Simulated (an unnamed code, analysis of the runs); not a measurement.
## (C≡C)1 chain with amine ends, between Au electrodes: current against bias, fitted and tested on a withheld row

System: (C≡C)1 chain with amine ends, between Au electrodes, 74 Au, 2 N, 2 C and 4 H in the cell. Electrodes: Au; the apex atoms were set 6.721 Å apart; the free molecule is NC#CN. Cell as run: a = 8.825, b = 8.825, c = 28.000 Å, angles 90.0, 90.0, 60.0°, 82 atoms.

Method: DFT PBE, plane waves, PAW; relaxation of a junction, electrodes held but for their tips; Landauer integrals over the computed T(E), interpolated linearly between its energies (unnamed code). The program's warnings: lead step over 25 meV and xc potential rough in thin density. Semilocal functionals put a molecule's frontier levels too near the Fermi level, so conductances off resonance usually come out too high. The mesh of 4 × 4 points across the current is coarse: where the lead's channel count steps, T(E) can show bumps that belong to the mesh. The free region is short: held atoms still bear up to 0.5 eV/Å after a relaxation. Spin-orbit coupling is left out, which matters for the bands of heavy atoms.

Current from the zero-bias T(E). The two levels move by half the bias each and T(E) is held rigid.

The table, with one value held back:

| bias (V) | current (μA) |
| --- | --- |
| 0 | 0.000 |
| 0.1 | ? |
| 0.2 | 0.776 |
| 0.3 | 1.184 |
| 0.4 | 1.618 |
| 0.5 | 2.042 |
| 0.6 | 2.405 |
| 0.7 | 2.730 |
| 0.8 | 3.051 |

Q: Choose a law, fit it, and give the withheld current (bias = 0.1 V).

**Law.** With a transmission fixed at zero bias and a window split evenly, the current is odd in the bias: the first term is the conductance and the next ones follow the change of the transmission across the window. In symbols, I = c1 V + c3 V³ + c5 V⁵, with current in μA.

**Fit.** Least squares on 7 rows gives c1 = 3.94663, c3 = 0.68115 and c5 = -1.42225.

| bias (V) | computed | fit | computed − fit |
| --- | --- | --- | --- |
| 0.2 | 0.776 | 0.7943 | -0.0183 |
| 0.3 | 1.184 | 1.1989 | -0.0149 |
| 0.4 | 1.618 | 1.6077 | 0.0103 |
| 0.5 | 2.042 | 2.0140 | 0.0280 |
| 0.6 | 2.405 | 2.4045 | 0.0005 |
| 0.7 | 2.730 | 2.7572 | -0.0272 |
| 0.8 | 3.051 | 3.0400 | 0.0110 |

In this fit the linear term is a conductance of 0.0509 G₀ (G₀ = 77.48 μS).

**Prediction.** At bias = 0.1 V the law predicts 0.3953 μA. The computed value is 0.384 μA, 0.0113 below the prediction. The row lies between zero, where the law vanishes, and the first fitted row, so this is an interpolation. The miss is smaller than the rms residual of the fit, 0.0182.

Measured cost: 3.5 min on 1 × NVIDIA GB200 (shared by up to 2 runs) with 16 threads of Arm Neoverse V2, shared host (unnamed code, SCF, transmission and DOS, PBE, H2Au37CN, 82 atoms, k-mesh 4×4×1, cutoff 420 eV).

[Hosts, paths, dates, database ids (printed as entryN), source tags and the programs' standing remarks are cut or masked in the printed files.]
